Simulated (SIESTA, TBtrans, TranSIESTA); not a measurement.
# C4 chain between two Bi chains (relaxed at zero bias, lead layers held): electron transport, part 2 of 4

Aim: the current through C4 chain between two Bi chains (relaxed at zero bias, lead layers held) as the bias grows, with the potential solved under bias. The current runs along the third cell vector; the first and last atoms are layers of the leads.

SIESTA 5.4.2, TranSIESTA 5.4.2 and TBtrans 5.4.2; LDA, numerical atomic orbitals (DZP), PseudoDojo norm-conserving files converted to PSML; Green functions with half-infinite leads (the session's first sound run).

So far. Step 2 (Relaxation with the leads held): The path lists 11 of the run's 12 geometries; the energy of the last one is missing from the table. From the first geometry to the last the energy changes by -0.344 eV. Step 3 (Bulk run of the lead): SIESTA lists orbital radii in bohr. The longest on the lead's atoms, 6.98 bohr, is 3.69 Å, so two such orbitals overlap up to 7.39 Å; the nearest atoms of layers two apart are 11.60 Å apart.

### Step 4. Self-consistent junction, 0 V

This step: LDA, numerical atomic orbitals (DZP), PseudoDojo norm-conserving files converted to PSML; open system by non-equilibrium Green functions (TranSIESTA 5.4.2).

System of this step: C4 chain between two Bi chains as built, then relaxed. The cell holds 14 atoms: 10 Bi and 4 C. Its edges and angles: a = 9.000 Å, b = 9.000 Å, c = 33.985 Å, α = 90.0°, β = 90.0°, γ = 90.0°. Regions: left electrode layer, 3 atoms (3 Bi); scattering region, 8 atoms (4 Bi and 4 C); right electrode layer, 3 atoms (3 Bi). Vacuum lies along a and b. The structure's axis is c.

Now the junction itself. A periodic cycle gives a start, then the density is found from Green functions with open boundaries, summed on a complex contour that starts below the deepest valence shell.

DEV.fdf

```
SystemLabel DEV
NumberOfAtoms 14
NumberOfSpecies 2
%block ChemicalSpeciesLabel
  1 83 Bi
  2 6 C
%endblock ChemicalSpeciesLabel
LatticeConstant 1.0 Ang
%block LatticeVectors
  9.000000 0.000000 0.000000
  0.000000 9.000000 0.000000
  0.000000 0.000000 33.984600
%endblock LatticeVectors
AtomicCoordinatesFormat Ang
%block AtomicCoordinatesAndAtomicSpecies
  4.500000 4.500000 1.450000 1
  4.500000 4.500000 4.350000 1
  4.500000 4.500000 7.250000 1
  4.500000 4.500000 10.017211 1
  4.500000 4.500000 12.964582 1
  4.500000 4.500000 15.045428 2
  4.500000 4.500000 16.326942 2
  4.500000 4.500000 17.657667 2
  4.500000 4.500000 18.939175 2
  4.500000 4.500000 21.020024 1
  4.500000 4.500000 23.967392 1
  4.500000 4.500000 26.734600 1
  4.500000 4.500000 29.634600 1
  4.500000 4.500000 32.534600 1
%endblock AtomicCoordinatesAndAtomicSpecies
XC.Functional LDA
XC.Authors PW92
PAO.BasisSize DZP
PAO.EnergyShift 0.01 Ry
PAO.SplitNorm 0.15
Mesh.Cutoff 250 Ry
ElectronicTemperature 300 K
Spin non-polarized
MaxSCFIterations 200
SCF.MustConverge true
SCF.DM.Tolerance 0.002
SCF.H.Tolerance 0.03 eV
TS.SCF.DM.Tolerance 0.0001
TS.SCF.H.Tolerance 2.205e-04 Ry
SCF.Mixer.Method Pulay
SCF.Mixer.Weight 0.1
SCF.Mixer.History 10
WriteMullikenPop 1
%block kgrid.MonkhorstPack
  1 0 0 0.0
  0 1 0 0.0
  0 0 5 0.0
%endblock kgrid.MonkhorstPack
%block TS.Elecs
  Left
  Right
%endblock TS.Elecs
%block TS.Elec.Left
  HS ELEC.TSHS
  chemical-potential Left
  semi-inf-direction -A3
  electrode-position 1
  bulk true
  Eta 0.0001 eV
  Out-of-core true
  tbt.Out-of-core false
%endblock TS.Elec.Left
%block TS.Elec.Right
  HS ELEC.TSHS
  chemical-potential Right
  semi-inf-direction +A3
  electrode-position end -1
  bulk true
  Eta 0.0001 eV
  Out-of-core true
  tbt.Out-of-core false
%endblock TS.Elec.Right
%block TS.ChemPots
  Left
  Right
%endblock TS.ChemPots
%block TS.ChemPot.Left
  mu V/2
  contour.eq
    begin
      C-Left
      T-Left
    end
%endblock TS.ChemPot.Left
%block TS.Contour.C-Left
  part circle
  from -50.0 eV + V/2 to -10 kT + V/2
  points 25
  method g-legendre
%endblock TS.Contour.C-Left
%block TS.Contour.T-Left
  part tail
  from prev to inf
  points 10
  method g-fermi
%endblock TS.Contour.T-Left
%block TS.ChemPot.Right
  mu -V/2
  contour.eq
    begin
      C-Right
      T-Right
    end
%endblock TS.ChemPot.Right
%block TS.Contour.C-Right
  part circle
  from -50.0 eV - V/2 to -10 kT - V/2
  points 25
  method g-legendre
%endblock TS.Contour.C-Right
%block TS.Contour.T-Right
  part tail
  from prev to inf
  points 10
  method g-fermi
%endblock TS.Contour.T-Right
TS.Elecs.Neglect.Principal true
TS.Contours.Eq.Pole 2.5 eV
%block TS.Contours.nEq
  neq
%endblock TS.Contours.nEq
%block TS.Contour.nEq.neq
  part line
  from -|V|/2 - 5 kT to |V|/2 + 5 kT
  delta 0.02 eV
  method mid-rule
%endblock TS.Contour.nEq.neq
SaveElectrostaticPotential true
DM.UseSaveDM true
SolutionMethod transiesta
TS.Voltage 0 eV
TS.SCF.dQ.Converge false
TS.Contours.nEq.Eta 0.005 eV
```

The run is started by

```sh
OMP_NUM_THREADS=1 mpirun -n 2 siesta DEV.fdf > main.scf0.out
```

The log of the run:

```text
[set-up: chosen lines alone; mixer, timer, moment and ruler lines and repeats of a warning are left out throughout]
                           *  WELCOME TO SIESTA  *
reinit: Reading from file DEV.fdf
reinit: System Label: DEV
Semicore shell(s) with 10 electrons included in the valence for Bi
# WARNING: This information might be incomplete!
siesta: System type = chain
initatomlists: Number of atoms, orbitals, and projectors:     14   232   212
redata: Spin configuration                          = none
redata: Mesh Cutoff                                 =   250.0000 Ry
redata: Max. number of SCF Iter                     =      200
Total number of electrons:   166.000000
siesta: k-grid: Number of k-points = 3
ts: Voltage                                         =    0.0000 Volts
ts: Electronic temperature                          =  300.000000 K
ts: Solution method                                 =    BTD
ts:           >> Electrodes <<
ts: >> Left
ts:   Semi-infinite direction for electrode         = negative wrt. E3
ts:   Chemical shift                                =    0.000000 eV
ts:   Electronic temperature                        =  300.000000 K
ts:   Bulk H, S in electrode region                 =    T
ts: >> Right
ts:   Semi-infinite direction for electrode         = positive wrt. E3
ts:   Chemical shift                                =    0.000000 eV
ts:   Electronic temperature                        =  300.000000 K
ts:   Bulk H, S in electrode region                 =    T
ts:            >> Residual contour <<
ts:    Number of poles                              =   16
ts:          >> Equilibrium contour <<
 Left principal cell is perfect!
 Right principal cell is perfect!
Attempting to read DM, EDM from TSDE file... Failed...
Attempting to read DM from file... Failed...
transiesta: Initialization run using siesta
InitMesh: MESH = 90 x 90 x 324 = 2624400
InitMesh: Mesh cutoff (required, used) =   250.000   251.205 Ry
[...]
iscf     Eharris(eV)        E_KS(eV)     FreeEng(eV)     dDmax    Ef(eV) dHmax(eV)
   scf:    1   -22815.762315   -22874.169266   -22874.195115  1.884784 -3.861321 37.676979
   scf:    2   -22759.854735   -22869.848485   -22869.884007  0.391783 -3.105267 37.529064
   scf:    3   -22895.017230   -22907.600033   -22907.625001  0.446833 -3.890952  9.385955
   scf:    4   -22910.586382   -22909.945099   -22909.970078  0.055724 -3.871675  3.159493
   scf:    5   -22910.304248   -22910.215764   -22910.240586  0.031618 -3.966645  3.199890
   scf:    6   -22910.742975   -22910.553462   -22910.578215  0.061934 -4.217663  0.960482
   scf:    7   -22910.622844   -22910.595779   -22910.620525  0.027236 -4.324184  0.378006
   scf:    8   -22910.603577   -22910.601307   -22910.626058  0.002482 -4.323729  0.109811
   scf:    9   -22910.604223   -22910.603099   -22910.627853  0.002600 -4.324563  0.056631
   scf:   10   -22910.603724   -22910.603493   -22910.628249  0.001036 -4.321939  0.040943
   scf:   11   -22910.603080   -22910.603508   -22910.628272  0.002027 -4.314808  0.108795
   scf:   12   -22910.603800   -22910.603773   -22910.628534  0.000992 -4.313559  0.008554
SCF Convergence by DM+H criterion
max |DM_out - DM_in|         :     0.0009923610
max |H_out - H_in|      (eV) :     0.0085541104
SCF cycle converged after 12 iterations
[...]
*  WELCOME TO TRANSIESTA  *
[...]
transiesta: Charge distribution, target =    166.00000
Total charge                  [Q]  :    166.00000
Device                        [D]  :     74.91692
Left                          [E1] :    44.01739
Left                 / device [C1] :     1.05841
Right                         [E2] :    44.01738
Right                / device [C2] :     1.05841
Other                         [O]  :      0.93148
Excess charge                [dQ]  :  2.84217E-14
ts-q:         D        E1        C1        E2        C2         dQ
ts-q:    75.637    44.017     1.108    44.017     1.108  0.820E+00
[...]
iscf     Eharris(eV)        E_KS(eV)     FreeEng(eV)     dDmax    Ef(eV) dHmax(eV)
ts-scf:    1   -26823.084249   -26817.977796   -26817.977796  0.367268 -4.313559  3.129915
ts-q:    74.472    44.017     1.028    44.017     1.028 -0.506E+00
ts-scf:    2   -26798.848589   -26809.968904   -26809.968904  0.185758 -4.313559  3.239108
ts-q:    75.141    44.017     1.044    44.017     1.044  0.194E+00
ts-scf:    3   -26816.980877   -26813.841104   -26813.841104  0.061623 -4.313559  0.777428
ts-q:    75.073    44.017     1.030    44.017     1.030  0.999E-01
ts-scf:    4   -26812.308882   -26813.073794   -26813.073794  0.020602 -4.313559  0.311125
ts-q:    75.047    44.017     1.013    44.017     1.013  0.387E-01
ts-scf:    5   -26811.552481   -26812.315584   -26812.315584  0.024109 -4.313559  0.072986
ts-q:    75.060    44.017     1.012    44.017     1.012  0.511E-01
ts-scf:    6   -26812.329066   -26812.322961   -26812.322961  0.005121 -4.313559  0.056681
ts-q:    75.053    44.017     1.011    44.017     1.011  0.411E-01
ts-scf:    7   -26812.097382   -26812.209978   -26812.209978  0.005097 -4.313559  0.067327
ts-q:    75.047    44.017     1.010    44.017     1.010  0.336E-01
ts-scf:    8   -26812.009091   -26812.109454   -26812.109454  0.005602 -4.313559  0.068142
ts-q:    75.046    44.017     1.010    44.017     1.010  0.321E-01
ts-scf:    9   -26812.083159   -26812.096270   -26812.096270  0.000338 -4.313559  0.074296
ts-q:    75.048    44.017     1.011    44.017     1.011  0.357E-01
ts-scf:   10   -26812.159320   -26812.127903   -26812.127903  0.000782 -4.313559  0.058556
ts-q:    75.060    44.017     1.015    44.017     1.015  0.554E-01
ts-scf:   11   -26812.520189   -26812.325057   -26812.325057  0.005353 -4.313559  0.035896
ts-q:    75.057    44.017     1.013    44.017     1.013  0.497E-01
ts-scf:   12   -26812.194323   -26812.259534   -26812.259534  0.002048 -4.313559  0.004717
ts-q:    75.056    44.017     1.013    44.017     1.013  0.476E-01
ts-scf:   13   -26812.221415   -26812.240404   -26812.240404  0.000528 -4.313559  0.004041
ts-q:    75.056    44.017     1.013    44.017     1.013  0.484E-01
ts-scf:   14   -26812.257167   -26812.248815   -26812.248815  0.000228 -4.313559  0.000055
ts-q:    75.056    44.017     1.013    44.017     1.013  0.484E-01
ts-scf:   15   -26812.248805   -26812.248810   -26812.248810  0.000001 -4.313559  0.000044
SCF Convergence by DM+H criterion
max |DM_out - DM_in|         :     0.0000010122
max |H_out - H_in|      (eV) :     0.0000441826
     Q(TS) - Q(dev)          :     0.0484413006
SCF cycle converged after 15 iterations
[...]
siesta: E_KS(eV) =           -22911.6378
[...]
Max    0.916511    constrained
[...]
Max    0.916511    constrained
[...]
transiesta: Charge distribution, target =    166.00000
Total charge                  [Q]  :    166.04844
Device                        [D]  :     75.05641
Left                          [E1] :    44.01739
Left                 / device [C1] :     1.01289
Right                         [E2] :    44.01738
Right                / device [C2] :     1.01289
Other                         [O]  :      0.93148
Excess charge                [dQ]  :  4.84413E-02
[...]
siesta: Final energy (eV):
siesta:  Band Struct. =   -3315.669788
siesta:       Kinetic =   11041.741916
siesta:       Hartree =   14919.043450
siesta:         Edftu =       0.000000
siesta:       Eso     =       0.000000
siesta:    Ext. field =       0.000000
siesta:         Exch. =   -5516.791498
siesta:         Corr. =    -516.822270
siesta:     Bulk bias =       0.000000
siesta:   Exch.-corr. =   -6033.613769
siesta:  Ion-electron =  -40560.252309
siesta:       Ion-ion =   -2278.557105
siesta:       Ekinion =       0.000000
siesta: D3 dispersion =       0.000000
siesta:         Total =  -22911.637817
ts:         E-dN  =       0.000000
ts:     Band Stru =   -1452.051987
ts:       Kinetic =    4682.410806
ts:      Ion-elec =  -38101.532192
ts:         Total =  -26812.248810
siesta:         Fermi =      -4.313559
siesta: Atomic forces (eV/Ang):
siesta:      1    0.000000    0.000000   -0.497206
siesta:      2    0.000000    0.000000   -0.012434
siesta:      3   -0.000000    0.000000    0.471206
siesta:      4   -0.000000    0.000000   -0.916500
siesta:      5   -0.000000    0.000000   -0.114938
siesta:      6    0.000000    0.000000    0.157935
siesta:      7   -0.000000    0.000000    0.003195
siesta:      8    0.000000    0.000000   -0.003660
siesta:      9    0.000000    0.000000   -0.157435
siesta:     10   -0.000000    0.000000    0.114889
siesta:     11    0.000000    0.000000    0.916511
siesta:     12    0.000000    0.000000   -0.471188
siesta:     13    0.000000    0.000000    0.012436
siesta:     14    0.000000   -0.000000    0.497187
siesta: ----------------------------------------
siesta:    Tot    0.000000    0.000000   -0.000003
[...]
WARNING: BASIS_ENTHALPY and BASIS_HARRIS_ENTHALPY files are deprecated. They will be removed in future releases.
[...]
Mulliken Atomic Populations:
Atom #   charge [q] valence [e]  Species
     1    -0.003022   15.003022  Bi
     2     0.008040   14.991960  Bi
     3     0.005408   14.994592  Bi
     4    -0.049654   15.049654  Bi
     5     0.141511   14.858489  Bi
     6    -0.211046    4.211046  C
     7     0.084543    3.915457  C
     8     0.084543    3.915457  C
     9    -0.211047    4.211047  C
    10     0.141509   14.858491  Bi
    11    -0.049657   15.049657  Bi
    12     0.005411   14.994589  Bi
    13     0.008042   14.991958  Bi
    14    -0.003021   15.003021  Bi
--------------------
 Total    -0.048441
[...]
dhscf: Vacuum level (max, mean) =    0.502746    0.128881 eV
[...]
Job completed
Job completed
```

It took 20 s on 2 MPI ranks of Arm Neoverse V2, shared host; peak memory 0.72 GiB.

This step gave:

```yaml
orbitals: 232
excess_charge_of_the_open_region: 0.0484 e
```

The open region is not held to a fixed charge; it ends 0.048 electron over neutrality, which can shift levels.

### Step 5. T(E) at 0 V

This step: LDA, numerical atomic orbitals (DZP), PseudoDojo norm-conserving files converted to PSML; open system by non-equilibrium Green functions (TBtrans 5.4.2).

With the Hamiltonian fixed, the transmission follows on an energy grid along the real axis; no further self-consistency is needed.

TBT.fdf

```
TS.Voltage 0 eV
%block TBT.k
  1 0 0 0.0
  0 1 0 0.0
  0 0 1 0.0
%endblock TBT.k
%block TBT.Contour.line
  from -2.0125 eV to 2.0125 eV
  delta 0.025 eV
  method mid-rule
%endblock TBT.Contour.line
TBT.T.Bulk true
TBT.DOS.Gf true
TBT.T.Eig 3
TBT.Elecs.Eta 0.0001 eV
TBT.DOS.A true
TBT.Current.Orb true
%include DEV.fdf
```

The run is started by

```sh
OMP_NUM_THREADS=1 mpirun -n 2 tbtrans TBT.fdf > main.tbt0.out
```

The log of the run:

```text
[set-up: chosen lines alone; mixer, timer, moment and ruler lines and repeats of a warning are left out throughout]
                           *  WELCOME TO TBtrans  *
reinit: Reading from file TBT.fdf
reinit: System Label: DEV
tbt: Number of transport k-points = 1
tbt: Electronic temperature (reference)             =  300.0000 K
tbt: No applied bias
tbt:           >> Electrodes <<
tbt: >> Left
tbt:   Chemical shift                               =    0.000000 eV
tbt:   Electronic temperature                       =  300.000000 K
tbt:   Electrode self-energy imaginary Eta          =  0.1000E-03 eV
tbt: >> Right
tbt:   Chemical shift                               =    0.000000 eV
tbt:   Electronic temperature                       =  300.000000 K
tbt:   Electrode self-energy imaginary Eta          =  0.1000E-03 eV
ts:              >> TBtrans contour <<
 Left principal cell is perfect!
 Right principal cell is perfect!
Region (8): [A]-device
  [ 4 -- 11 ]
  [ 1 -- 3 ]
  [ 4 -- 5 ]
  [ 12 -- 14 ]
  [ 10 -- 11 ]
Region (4): [TRI] device region
tbt: [memory] sum of electrode and sparse: 1.005 MB
tbt: Estimated file size of DEV.TBT.nc: 6.554 MB
[...]
Currents (ensure entire Fermi function window):
Left -> Right, V [V] / I [A]:  0.00000     V /  0.00000     A
Left -> Right, V [V] / P [W]:  0.00000     V /  0.00000     W
```

Wall time 2.2 s (2 MPI ranks); peak memory 0.18 GiB.

Numbers from this step:

```
transmission at the Fermi level : 1.998
open channels of the lead       : 2.999
conductance                     : 1.997 G₀
thermopower                     : 0.06675 μV/K
```

One spin. Transmission against energy, zero at the Fermi level:

```csv
energy (eV),transmission
-2.000,0.00134
-1.900,0.00133
-1.800,0.00132
-1.700,0.00130
-1.600,0.00128
-1.500,0.00125
-1.400,0.314
-1.300,0.464
-1.200,0.495
-1.100,0.542
-1.000,0.623
-0.900,0.744
-0.800,0.914
-0.700,1.13
-0.600,1.39
-0.500,1.63
-0.400,1.82
-0.300,1.93
-0.200,1.98
-0.100,2.00
-0.025,2.00
0.000,2.00
0.100,1.99
0.200,1.97
0.300,1.91
0.400,1.81
0.500,1.67
0.600,1.50
0.700,1.33
0.800,1.18
0.900,1.06
1.000,0.964
1.100,0.901
1.200,0.867
1.300,0.860
1.400,0.882
1.500,0.933
1.600,1.01
1.700,1.08
1.800,6.6e-4
1.900,6.7e-4
2.000,6.9e-4
```

Mulliken DOS an atom, one spin over height of the atomic layer and energy from the Fermi level.

Ten even steps from '_' (0.00 states/eV) to '@' (1.22 states/eV), each cell a mean:
```
________________
##::________::##
##::________::##
**::________::**
++::________::++
++--________--++
==--________--==
--==________==--
--==________==--
--++________++--
--==________==--
--++________++--
--++..____..++--
--**________**--
==++________++==
**==________==**
%%--________--%%
@@--________--@@
@@::________::@@
________________
________________
________________
```
Columns: height of the atomic layer (Å) from 10.0 to 24.0 (not evenly spaced); rows upwards: energy from the Fermi level (eV) from -2 to 2.

One spin. Open channels of the lead against energy, zero at the Fermi level:

```csv
energy (eV),open channels of the lead
-2.000,1.000
-1.900,1.000
-1.800,1.000
-1.700,1.000
-1.600,1.000
-1.500,1.000
-1.400,3.00
-1.300,3.00
-1.200,3.00
-1.100,3.00
-1.000,3.00
-0.900,3.00
-0.800,3.00
-0.700,3.00
-0.600,3.00
-0.500,3.00
-0.400,3.00
-0.300,3.00
-0.200,3.00
-0.100,3.00
0.000,3.00
0.100,3.00
0.200,3.00
0.300,3.00
0.400,3.00
0.500,3.00
0.600,3.00
0.700,3.00
0.800,3.00
0.900,3.00
1.000,3.00
1.100,3.00
1.200,3.00
1.300,3.00
1.400,3.00
1.500,3.00
1.600,3.00
1.700,3.00
1.800,1.000
1.900,1.000
2.000,1.000
```

The density of states, device has structure finer than the step of the table below, so its rows give means over 0.1 eV, whole bins alone (the curve runs from -2 to 2 eV). Peaks (eV: height): -1.38: 4.09, 1.75: 3.91.

One spin; device region. The density of states, device by energy, zero at the Fermi level; means over each step:

```csv
energy (eV),"density of states, device (states/eV)"
-1.9,0.252
-1.8,0.259
-1.7,0.265
-1.6,0.271
-1.5,0.277
-1.4,3.13
-1.3,3.89
-1.2,3.59
-1.1,3.38
-1.0,3.23
-0.9,3.14
-0.8,3.08
-0.7,3.04
-0.6,3.00
-0.5,2.94
-0.4,2.85
-0.3,2.74
-0.2,2.64
-0.1,2.56
0.0,2.51
0.1,2.48
0.2,2.46
0.3,2.45
0.4,2.43
0.5,2.41
0.6,2.38
0.7,2.35
0.8,2.32
0.9,2.31
1.0,2.32
1.1,2.34
1.2,2.38
1.3,2.44
1.4,2.54
1.5,2.67
1.6,2.89
1.7,3.39
1.8,1.44
1.9,0.273
```

Table of eigenchannel transmission by energy, zero at the Fermi level:

```csv
energy (eV),channel 1,channel 2,channel 3
-2.000,0.00134,1.6e-11,1.6e-11
-1.900,0.00133,1.6e-11,1.6e-11
-1.800,0.00132,2.8e-11,2.8e-11
-1.700,0.00130,7.6e-11,7.6e-11
-1.600,0.00128,3.5e-10,3.5e-10
-1.500,0.00125,5.0e-9,5.0e-9
-1.400,0.156,0.156,0.00123
-1.300,0.231,0.231,0.00120
-1.200,0.247,0.247,0.00117
-1.100,0.271,0.271,0.00114
-1.000,0.311,0.311,0.00111
-0.900,0.371,0.371,0.00108
-0.800,0.456,0.456,0.00105
-0.700,0.566,0.566,0.00102
-0.600,0.692,0.692,9.8e-4
-0.500,0.815,0.815,9.5e-4
-0.400,0.910,0.910,9.2e-4
-0.300,0.966,0.966,8.9e-4
-0.200,0.991,0.991,8.6e-4
-0.100,0.998,0.998,8.4e-4
0.000,0.999,0.999,8.1e-4
0.100,0.996,0.996,7.9e-4
0.200,0.985,0.985,7.7e-4
0.300,0.957,0.957,7.5e-4
0.400,0.906,0.906,7.3e-4
0.500,0.834,0.834,7.1e-4
0.600,0.749,0.749,6.9e-4
0.700,0.665,0.665,6.8e-4
0.800,0.589,0.589,6.7e-4
0.900,0.528,0.528,6.6e-4
1.000,0.481,0.481,6.5e-4
1.100,0.450,0.450,6.5e-4
1.200,0.433,0.433,6.4e-4
1.300,0.430,0.430,6.4e-4
1.400,0.441,0.441,6.4e-4
1.500,0.466,0.466,6.4e-4
1.600,0.506,0.506,6.5e-4
1.700,0.541,0.541,6.5e-4
1.800,6.6e-4,5.1e-7,5.1e-7
1.900,6.7e-4,1.0e-8,1.0e-8
2.000,6.9e-4,2.0e-9,2.0e-9
```

The conductance is 2.00 G0. The largest eigenchannels at the Fermi level pass 1.00 and 1.00. By hand: With G0 = 2e²/h = 77.48 µS, G = 2.00 × 77.48 µS = 155 µS, a resistance of 6.46 kΩ.

(Part 2 of 4 ends here.)

[Logs are printed without paths, hosts, clocks, repeated set-up lines and the standing remarks that a program may print on its own settings, such as how far it seeks lower states.]

[Hosts, paths, dates, database ids (printed as entryN), source tags and the programs' standing remarks are cut or masked in the printed files.]

[The hand estimate by Mott's formula is printed only where it lies within 25 % of the full integral.]
